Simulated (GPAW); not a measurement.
# Sc chain with an S atom on top of one atom: current against bias, fitted and tested on a withheld row

System: Sc chain with an S atom on top of one atom, 13 Sc and 1 S in the cell. Cell as run: a = 9.000, b = 9.000, c = 36.400 Å, angles 90.0, 90.0, 90.0°, 14 atoms. From the study “Ballistic transport through a Sc chain with an S atom on top of one atom, cheap and dear”.

Method: GPAW LCAO, PAW setups; Landauer transmission from Green's functions with principal layers (ASE), zero bias; GPAW LCAO, PAW setups; Landauer transmission from Green's functions with principal layers (ASE), zero bias (GPAW 26.7.0). Settings shared by all rows: DZP basis, PBE, grid spacing 0.2 Å, smearing width 0.1 eV, energies (-2, 2, 0.05) eV, broadening 0.0001 eV, 1×1×2 SCF mesh, 10 k-points along the leads, period 11.2 Å, temperature 300 K. The geometry was built from estimated bond lengths and not relaxed, so the numbers describe this model structure. The run had no spin polarisation, so a magnetic state, which chains and small molecules with open shells often have, wasn't tested. The currents use the zero-bias T(E) throughout, which holds only while the bias is small against the distance to the nearest feature.

Current through one cell, from the zero-bias transmission. not self-consistent under bias; the bias window is split evenly.

Computed values, one withheld:

```csv
bias (V),current (μA)
0.1,14.9
0.2,29.9
0.5,?
1,144.9
1.5,207.9
2,272.0
```

**Question.** Fit the rows given and predict the current at bias = 0.5 V.

**Law.** With a transmission fixed at zero bias and a window split evenly, the current is odd in the bias: the first term is the conductance and the next ones follow the change of the transmission across the window. In symbols, I = c1 V + c3 V³ + c5 V⁵, with current in μA.

**Fit.** Least squares on 5 rows gives c1 = 151.839, c3 = -8.2689 and c5 = 1.0766.

```csv
bias (V),computed,fit,computed − fit
0.1,14.9,15.18,-0.28
0.2,29.9,30.30,-0.40
1,144.9,144.65,0.25
1.5,207.9,208.03,-0.13
2,272.0,271.98,0.02
```

In this fit the linear term is a conductance of 1.96 G₀ (G₀ = 77.48 μS).

**Prediction.** At bias = 0.5 V the law predicts 74.92 μA. The computed value is 75.7 μA, 0.78 above the prediction (1.0 % of it). The row lies between fitted rows, so this is an interpolation. The miss is 3.1 times the rms residual of the fit, 0.25.

Measured cost: 2.8 min on 1 thread of Arm Neoverse V2, shared host (GPAW, transmission, PBE, LCAO, Sc13S, 14 atoms, k-mesh 1×1×2, basis dzp, transverse mesh 1×1).

[Logs are printed without paths, hosts, clocks, repeated set-up lines and the standing remarks that a program may print on its own settings, such as how far it seeks lower states.]

[Hosts, paths, dates, database ids (printed as entryN), source tags and the programs' standing remarks are cut or masked in the printed files.]
